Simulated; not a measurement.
# Amorphous B2O3: valence band and core levels, part 2 of 8

How wide do site differences make the core lines of amorphous B2O3?

DFT, PBE, plane-wave PAW, scalar-relativistic; PAW set soft_1.

So far: The structure; Relaxing the atoms.

## (3) Dynamics at 2600 K

A short run with the thermostat set to 2600 K, starting from rest and too brief to equilibrate, lets the random network rearrange; the cutoff and mesh are cut down, since only a plausible structure is wanted. It starts from the last accepted geometry of the run before, which hadn't met its force target.

The input, input.yaml:

```yaml
crystal:
  lattice:
    - [7.936535026, 0.0, 0.0]
    - [0.0, 7.936535026, 0.0]
    - [0.0, 0.0, 7.936535026]
  atoms:
    - { symbol: B, position: [0.53523244, 0.44359711, 0.43113714] }
    - { symbol: B, position: [0.28605771, 1.10082195, 0.39587263] }
    - { symbol: B, position: [0.67803216, 0.27702971, 0.62547094] }
    - { symbol: B, position: [0.05007979, 0.04754884, 0.85434449] }
    - { symbol: B, position: [0.76294667, -0.04473111, 0.19842072] }
    - { symbol: B, position: [0.09271162, 0.21332219, 0.38311669] }
    - { symbol: B, position: [0.70956242, 0.4542854, 0.18386374] }
    - { symbol: B, position: [0.90950484, 0.23392954, 0.28221018] }
    - { symbol: B, position: [0.84855658, 0.40033604, 0.61996123] }
    - { symbol: B, position: [0.90147967, 0.16323761, 0.75702356] }
    - { symbol: B, position: [0.37166534, 0.39938373, 0.92825849] }
    - { symbol: B, position: [0.72229644, 0.74874753, 1.11175368] }
    - { symbol: B, position: [0.48551326, 0.5321452, 0.82291819] }
    - { symbol: B, position: [0.66680396, 0.67101021, 0.58251264] }
    - { symbol: B, position: [0.20442107, 0.54951386, 1.0543363] }
    - { symbol: B, position: [0.91193172, 0.75307952, 0.60883484] }
    - { symbol: O, position: [0.83651984, 0.56904581, 0.58564966] }
    - { symbol: O, position: [0.5223893, 0.3194646, 0.56538351] }
    - { symbol: O, position: [0.58147365, 0.63887389, 0.76623677] }
    - { symbol: O, position: [0.81520109, 0.88648824, 0.04091647] }
    - { symbol: O, position: [0.54679983, 0.6099653, 0.4702876] }
    - { symbol: O, position: [0.18797649, 1.01787808, 0.91770149] }
    - { symbol: O, position: [0.36794886, 1.01684891, 0.2520348] }
    - { symbol: O, position: [0.00205593, 0.67987163, 0.87689968] }
    - { symbol: O, position: [0.12359865, 1.05483274, 0.4533932] }
    - { symbol: O, position: [0.27031217, 0.3578316, 0.04222775] }
    - { symbol: O, position: [0.2136765, 0.62143101, 0.2130063] }
    - { symbol: O, position: [1.07994622, 0.53688064, 0.92022022] }
    - { symbol: O, position: [0.56833542, 0.39864563, 0.26723135] }
    - { symbol: O, position: [0.75391439, 0.82623134, 0.58717249] }
    - { symbol: O, position: [0.97734212, 0.31433403, 0.69585795] }
    - { symbol: O, position: [0.66109694, 0.82530789, 0.25891526] }
    - { symbol: O, position: [-0.13869617, 0.38103669, 0.20678155] }
    - { symbol: O, position: [0.72618668, 0.14679303, 0.73523256] }
    - { symbol: O, position: [0.70717989, 0.58531739, 1.06856329] }
    - { symbol: O, position: [0.25324225, 0.27774186, 0.36958408] }
    - { symbol: O, position: [0.45785069, 0.03247954, 0.40914039] }
    - { symbol: O, position: [0.32374607, 0.68484483, 0.06797059] }
    - { symbol: O, position: [0.80518173, 0.09748713, 0.27633218] }
    - { symbol: O, position: [0.06919052, 0.78826251, 0.63133294] }
kpoints:
  mp_grid: { grid: [1, 1, 1] }
scf:
  occupations: { method: fermi_dirac, width: 0.1 }
  n_extra_bands: 26
hamiltonian:
  xc: pbe
  pseudopotentials: { kind: paw, paw: { folder: soft_1 } }
output:
  forces: true
basis:
  ecutwfc: 320
md:
  timestep: 1.5
  n_steps: 495
  ensemble: nvt_langevin
  temperature: 2600
  seed: 2
```

Run with:

```sh
$ dft run input.yaml --threads 8 --pin off --max-ram 23552MiB --backend cpu --events-out ev --progress --plain --runs-dir out
```

Numbers of over 12 decimals in the logs are rounded to 6 here.

The program printed:

```text
Warning: md: disabling space-group detection — thermal motion breaks the input geometry's symmetry, so no spatial operation reduces the k-mesh or symmetrises the density; time reversal is kept, so that k and −k are solved as one point where they differ and the mesh holds both, and exact exchange and, on two spinor components, a DFT+U term hold to it where the run has them: on two components no moment then forms, and  [...]
[...]
Crystal: 40 atoms, lattice volume = 499.911 Å³
Basis set: ecut = 320 eV, 6619 PW (Γ), exchange–correlation on 96×96×96 points (8 copies of the dense FFT grid, shifted against one another)
Bands: 122, of which v1, the nominal top of the filled ones, is band 96 counted from 1 (95 counted from 0)
Symmetry: 1 space group operations
k-points: 1
[...]
SCF iter   1: F=—  HF=-16127.916077 eV  |F-HF|=—  |Δ(HF+E_count)|=         —  Δρ=1.33e-1  dr2=1.34e2  ethr=3.10e-3  ⟨swp⟩=7.0  Hψ=522  notcnv=0  defer=1
[...]
SCF iter  25: F=-16105.878975 eV  HF=-16105.878975 eV  |F-HF|=2.70e-8  |Δ(HF+E_count)|=  1.69e-10  Δρ=2.86e-6  dr2=3.87e-8  ethr=2.08e-11  ⟨swp⟩=4.0  Hψ=379  notcnv=0
SCF 1 converged in 25 iterations: F = -16105.878975 eV  dr2 = 3.87e-8
[...]
md step     0: t =     0.00 fs  T =     0.0 K  F+E_penalty+E_count = -16105.87897543 eV  E_kin = 0.000000 eV  (25 SCF iters)
[...]
SCF iter  15: F=-16105.896531 eV  HF=-16105.896531 eV  |F-HF|=2.13e-8  |Δ(HF+E_count)|=   5.79e-9  Δρ=2.46e-6  dr2=3.16e-8  ethr=2.08e-11  ⟨swp⟩=3.0  Hψ=420  notcnv=0
SCF 2 converged in 15 iterations: F = -16105.896531 eV  dr2 = 3.16e-8
md step     1: t =     1.50 fs  T =    94.8 K  F+E_penalty+E_count = -16105.89653135 eV  E_kin = 0.490006 eV  (15 SCF iters)
[...]
SCF iter  18: F=-16105.901085 eV  HF=-16105.901085 eV  |F-HF|=7.52e-9  |Δ(HF+E_count)|=  9.60e-10  Δρ=1.91e-6  dr2=1.50e-8  ethr=2.08e-11  ⟨swp⟩=4.0  Hψ=377  notcnv=0
SCF 3 converged in 18 iterations: F = -16105.901085 eV  dr2 = 1.50e-8
[...]
md step     2: t =     3.00 fs  T =   179.7 K  F+E_penalty+E_count = -16105.90108461 eV  E_kin = 0.929376 eV  (18 SCF iters)
[... from here on, the SCF cycles and remarks between the steps are left out ...]
md step     3: t =     4.50 fs  T =   234.2 K  F+E_penalty+E_count = -16105.84986589 eV  E_kin = 1.210672 eV  (18 SCF iters)
md step     4: t =     6.00 fs  T =   277.9 K  F+E_penalty+E_count = -16105.74846390 eV  E_kin = 1.436866 eV  (17 SCF iters)
md step     5: t =     7.50 fs  T =   346.0 K  F+E_penalty+E_count = -16105.62432134 eV  E_kin = 1.789089 eV  (14 SCF iters)
md step     6: t =     9.00 fs  T =   399.9 K  F+E_penalty+E_count = -16105.46734950 eV  E_kin = 2.067428 eV  (14 SCF iters)
md step     7: t =    10.50 fs  T =   426.7 K  F+E_penalty+E_count = -16105.28193278 eV  E_kin = 2.206131 eV  (15 SCF iters)
md step     8: t =    12.00 fs  T =   466.5 K  F+E_penalty+E_count = -16105.07428813 eV  E_kin = 2.411822 eV  (15 SCF iters)
md step     9: t =    13.50 fs  T =   514.3 K  F+E_penalty+E_count = -16104.84053196 eV  E_kin = 2.659320 eV  (13 SCF iters)
md step    10: t =    15.00 fs  T =   527.8 K  F+E_penalty+E_count = -16104.58465815 eV  E_kin = 2.728925 eV  (19 SCF iters)
md step    11: t =    16.50 fs  T =   527.5 K  F+E_penalty+E_count = -16104.37435964 eV  E_kin = 2.727611 eV  (15 SCF iters)
md step    12: t =    18.00 fs  T =   531.4 K  F+E_penalty+E_count = -16104.24802193 eV  E_kin = 2.747686 eV  (14 SCF iters)
md step    13: t =    19.50 fs  T =   534.5 K  F+E_penalty+E_count = -16104.21207158 eV  E_kin = 2.763711 eV  (16 SCF iters)
md step    14: t =    21.00 fs  T =   567.2 K  F+E_penalty+E_count = -16104.14285219 eV  E_kin = 2.932747 eV  (15 SCF iters)
md step    15: t =    22.50 fs  T =   616.2 K  F+E_penalty+E_count = -16104.00460536 eV  E_kin = 3.186206 eV  (16 SCF iters)
md step    16: t =    24.00 fs  T =   596.2 K  F+E_penalty+E_count = -16103.89773009 eV  E_kin = 3.082495 eV  (13 SCF iters)
md step    17: t =    25.50 fs  T =   657.0 K  F+E_penalty+E_count = -16103.80461166 eV  E_kin = 3.396905 eV  (16 SCF iters)
md step    18: t =    27.00 fs  T =   704.8 K  F+E_penalty+E_count = -16103.69988606 eV  E_kin = 3.644310 eV  (13 SCF iters)
md step    19: t =    28.50 fs  T =   759.7 K  F+E_penalty+E_count = -16103.60033239 eV  E_kin = 3.927979 eV  (15 SCF iters)
md step    20: t =    30.00 fs  T =   798.4 K  F+E_penalty+E_count = -16103.53047588 eV  E_kin = 4.127796 eV  (16 SCF iters)
md step    21: t =    31.50 fs  T =   817.8 K  F+E_penalty+E_count = -16103.48350599 eV  E_kin = 4.228302 eV  (15 SCF iters)
md step    22: t =    33.00 fs  T =   882.5 K  F+E_penalty+E_count = -16103.40033693 eV  E_kin = 4.562639 eV  (15 SCF iters)
md step    23: t =    34.50 fs  T =   798.5 K  F+E_penalty+E_count = -16103.29025695 eV  E_kin = 4.128456 eV  (12 SCF iters)
md step    24: t =    36.00 fs  T =   815.7 K  F+E_penalty+E_count = -16103.24103702 eV  E_kin = 4.217602 eV  (14 SCF iters)
md step    25: t =    37.50 fs  T =   857.8 K  F+E_penalty+E_count = -16103.19822564 eV  E_kin = 4.435317 eV  (13 SCF iters)
md step    26: t =    39.00 fs  T =   880.0 K  F+E_penalty+E_count = -16103.16661476 eV  E_kin = 4.550107 eV  (16 SCF iters)
md step    27: t =    40.50 fs  T =  1002.6 K  F+E_penalty+E_count = -16103.17211844 eV  E_kin = 5.183618 eV  (16 SCF iters)
md step    28: t =    42.00 fs  T =  1090.8 K  F+E_penalty+E_count = -16103.20282105 eV  E_kin = 5.639830 eV  (15 SCF iters)
md step    29: t =    43.50 fs  T =  1148.5 K  F+E_penalty+E_count = -16103.22057880 eV  E_kin = 5.938426 eV  (13 SCF iters)
md step    30: t =    45.00 fs  T =  1114.8 K  F+E_penalty+E_count = -16103.20079787 eV  E_kin = 5.764156 eV  (17 SCF iters)
md step    31: t =    46.50 fs  T =  1148.1 K  F+E_penalty+E_count = -16103.07952700 eV  E_kin = 5.935988 eV  (16 SCF iters)
md step    32: t =    48.00 fs  T =  1109.2 K  F+E_penalty+E_count = -16102.86390087 eV  E_kin = 5.735157 eV  (14 SCF iters)
md step    33: t =    49.50 fs  T =  1100.7 K  F+E_penalty+E_count = -16102.56708050 eV  E_kin = 5.691047 eV  (14 SCF iters)
md step    34: t =    51.00 fs  T =  1075.8 K  F+E_penalty+E_count = -16102.20165847 eV  E_kin = 5.562437 eV  (14 SCF iters)
md step    35: t =    52.50 fs  T =  1040.3 K  F+E_penalty+E_count = -16101.82434374 eV  E_kin = 5.378989 eV  (14 SCF iters)
md step    36: t =    54.00 fs  T =  1084.4 K  F+E_penalty+E_count = -16101.49515325 eV  E_kin = 5.606730 eV  (12 SCF iters)
md step    37: t =    55.50 fs  T =  1153.1 K  F+E_penalty+E_count = -16101.34513398 eV  E_kin = 5.961884 eV  (12 SCF iters)
md step    38: t =    57.00 fs  T =  1118.7 K  F+E_penalty+E_count = -16101.38776914 eV  E_kin = 5.783900 eV  (11 SCF iters)
md step    39: t =    58.50 fs  T =  1248.2 K  F+E_penalty+E_count = -16101.57594557 eV  E_kin = 6.453736 eV  (11 SCF iters)
md step    40: t =    60.00 fs  T =  1299.8 K  F+E_penalty+E_count = -16101.79802238 eV  E_kin = 6.720266 eV  (16 SCF iters)
SCF iter   1: F=—  HF=-16102.019013 eV  |F-HF|=—  |Δ(HF+E_count)|=         —  Δρ=1.88e-3  dr2=1.06e-2  ethr=8.71e-5  ⟨swp⟩=5.0  Hψ=296  notcnv=0  defer=17
[...]
SCF iter  13: F=-16102.015450 eV  HF=-16102.015450 eV  |F-HF|=1.22e-8  |Δ(HF+E_count)|=   6.58e-9  Δρ=2.17e-6  dr2=2.18e-8  ethr=2.08e-11  ⟨swp⟩=4.0  Hψ=333  notcnv=0
SCF 42 converged in 13 iterations: F = -16102.015450 eV  dr2 = 2.18e-8
md step    41: t =    61.50 fs  T =  1476.9 K  F+E_penalty+E_count = -16102.01545044 eV  E_kin = 7.636199 eV  (13 SCF iters)
SCF iter   1: F=—  HF=-16102.126504 eV  |F-HF|=—  |Δ(HF+E_count)|=         —  Δρ=1.66e-3  dr2=7.41e-3  ethr=5.50e-5  ⟨swp⟩=5.0  Hψ=298  notcnv=0  defer=17
[...]
SCF iter   4: F=—  HF=-16102.124203 eV  |F-HF|=—  |Δ(HF+E_count)|=   1.24e-3  Δρ=2.45e-4  dr2=3.47e-4  ethr=3.60e-6  ⟨swp⟩=2.0  Hψ=2
```

Wall time 8 min (8 threads of Arm Neoverse V2, shared host); peak memory 0.44 GiB.

Rows from the run:

| time (fs) | T (K) | potential (meV/atom) |
| --- | --- | --- |
| 0.0 | 0 | 0.0 |
| 49.5 | 1101 | 82.8 |
| 99.0 | 1600 | 100.0 |
| 148.5 | 2126 | 131.2 |
| 198.0 | 2160 | 190.0 |
| 247.5 | 2320 | 101.6 |
| 297.0 | 3505 | -66.4 |
| 346.5 | 2546 | -28.8 |
| 396.0 | 3536 | -119.6 |
| 445.5 | 3255 | -223.8 |
| 495.0 | 3305 | -265.2 |
| 544.5 | 3336 | -302.3 |
| 594.0 | 3356 | -386.6 |
| 643.5 | 3612 | -481.2 |
| 693.0 | 2774 | -437.2 |
| 742.5 | 2375 | -377.5 |

Mean square displacement at the end: B 2.7 Å², O 3.1 Å².

Positions (Å) and forces (eV/Å) at 742.5 fs:

```xyz
40
Lattice="7.937 0.000 0.000 0.000 7.937 0.000 0.000 0.000 7.937" Properties=species:S:1:pos:R:3:forces:R:3 pbc="T T T"
B     3.887    4.270    4.414    2.107    6.898   -2.764
B     3.197    9.131    2.223    6.317    0.550   -4.308
B     5.060    2.261    3.834    3.082   -6.459   -1.085
B     1.933   -0.125    5.950   -1.941    1.783    0.848
B     5.089    1.287    0.779    1.410    0.211   -1.261
B     0.850    1.506    2.960   -2.791   -0.633   -1.265
B     4.151    5.460    1.744   -0.913   -1.294    3.951
B     5.778    4.002    0.340    1.119    2.997    0.671
B     7.985    3.692    6.811   -6.972    0.803   -4.677
B     7.403    2.350    4.629   -2.237   -1.301    0.997
B     2.293    4.582    7.336   -5.429    2.287    2.242
B     7.285    8.122    8.904    7.532   -0.104    5.260
B     4.123    6.200    7.748    1.385   -1.306   -3.161
B     4.810    6.388    5.570   -0.528    0.982   -2.672
B     0.219    5.741    8.019   -9.504    4.757    1.380
B     6.631    6.105    3.634   -0.981   -1.586    1.634
O     7.532    5.264    3.288   -1.954    2.372    0.449
O     4.455    3.117    4.615   -0.309   -2.044    0.498
O     4.946    6.889    6.862   -0.705   -1.448   -0.366
O     6.164    8.248    0.539  -11.026    5.082   -1.832
O     4.261    5.210    5.345   -1.550   -3.266   -1.700
O     2.914    7.255    5.489    2.941   -1.682   -1.690
O     3.766    8.939    0.619   -0.714    1.130    2.861
O    -0.140    6.935    8.628    1.374   -2.571    0.043
O     0.689   10.296    4.030    0.284   -0.071   -0.303
O     1.290    3.733   -0.871    1.321   -5.481   -2.196
O     1.397    5.575    0.021    9.418   -0.826   -0.716
O     6.933    4.811    7.240    3.647   -1.851    3.553
O     3.620    4.960    3.014    1.017   -0.986   -1.155
O     5.450    6.614    4.161    3.411    0.857    0.472
O     7.024    3.185    5.718    3.836   -1.168    0.910
O     7.746    9.076    2.135    0.656   -1.033   -2.154
O    -2.602    5.209    1.001    1.073   -3.523    0.127
O     6.382    1.396    4.086   -2.141    5.815    1.500
O     3.584    6.434    8.918   -2.103    1.533    2.747
O     2.079    0.984    2.728   -0.668   -0.611    0.771
O     4.488    1.579    2.714   -1.024    0.791    0.841
O     3.522    4.703   -0.658    3.487    0.847    1.299
O     5.686    2.732    0.526   -0.635   -0.983   -0.204
O     0.946    8.442    6.371   -1.292    0.534    0.454
```

From the last frames. Pair distribution g(r) against r; read off at these points:

| r (Å) | O–O | O–B | B–B |
| --- | --- | --- | --- |
| 0.03 | 0 | 0 | 0 |
| 0.24 | 0 | 0 | 0 |
| 0.38 | 0 | 0 | 0 |
| 0.59 | 0 | 0 | 0 |
| 0.80 | 0 | 0 | 0 |
| 1.01 | 0 | 0 | 0 |
| 1.15 | 0 | 0.142 | 0 |
| 1.35 | 0 | 7.73 | 0 |
| 1.56 | 0 | 2.14 | 0 |
| 1.77 | 0 | 0.297 | 0 |
| 1.91 | 0 | 0.102 | 0 |
| 2.12 | 0.720 | 0.166 | 0.249 |
| 2.33 | 1.93 | 0 | 1.03 |
| 2.47 | 2.74 | 0.153 | 4.14 |
| 2.53 | 2.90 | 0.174 | 1.31 |
| 2.67 | 1.57 | 0.443 | 1.64 |
| 2.88 | 0.898 | 0.808 | 0.674 |
| 3.09 | 0.547 | 0.625 | 0.176 |
| 3.23 | 0.906 | 0.876 | 0.697 |
| 3.44 | 0.505 | 0.789 | 0.521 |
| 3.65 | 0.412 | 1.50 | 0.673 |
| 3.78 | 0.677 | 1.12 | 0.273 |
| 3.92 | 1.39 | 1.05 | 1.74 |
| 3.99 | 1.09 | 0.971 | 1.30 |
| 4.13 | 1.25 | 0.939 | 1.34 |
| 4.20 | 1.21 | 0.835 | 1.55 |
| 4.41 | 1.36 | 0.959 | 1.55 |
| 4.55 | 1.59 | 1.26 | 1.41 |
| 4.69 | 1.46 | 1.06 | 0.942 |
| 4.76 | 1.36 | 0.758 | 0.816 |
| 4.97 | 0.908 | 0.840 | 0.840 |
| 5.17 | 0.892 | 0.954 | 0.460 |
| 5.31 | 0.749 | 1.24 | 1.07 |
| 5.52 | 0.848 | 1.13 | 0.881 |

Beyond half the shortest lattice vector, 4.0 Å, g(r) counts periodic images.

This step gave:

```
free energy         : -16120.9784 eV
Fermi energy        : 3.165 eV
gap by band count   : 2.527 eV
symmetry operations : 1
```

[end of part 2 of 8]

[Logs are printed without paths, hosts, clocks, repeated set-up lines and the standing remarks that a program may print on its own settings, such as how far it seeks lower states.]

[Hosts, paths, dates, database ids (printed as entryN), source tags and the programs' standing remarks are cut or masked in the printed files.]

[Maps of the electrostatic potential energy from the program leave out the sawtooth potential of an applied field or a dipole correction, so their vacuum need not be flat; work functions include it.]
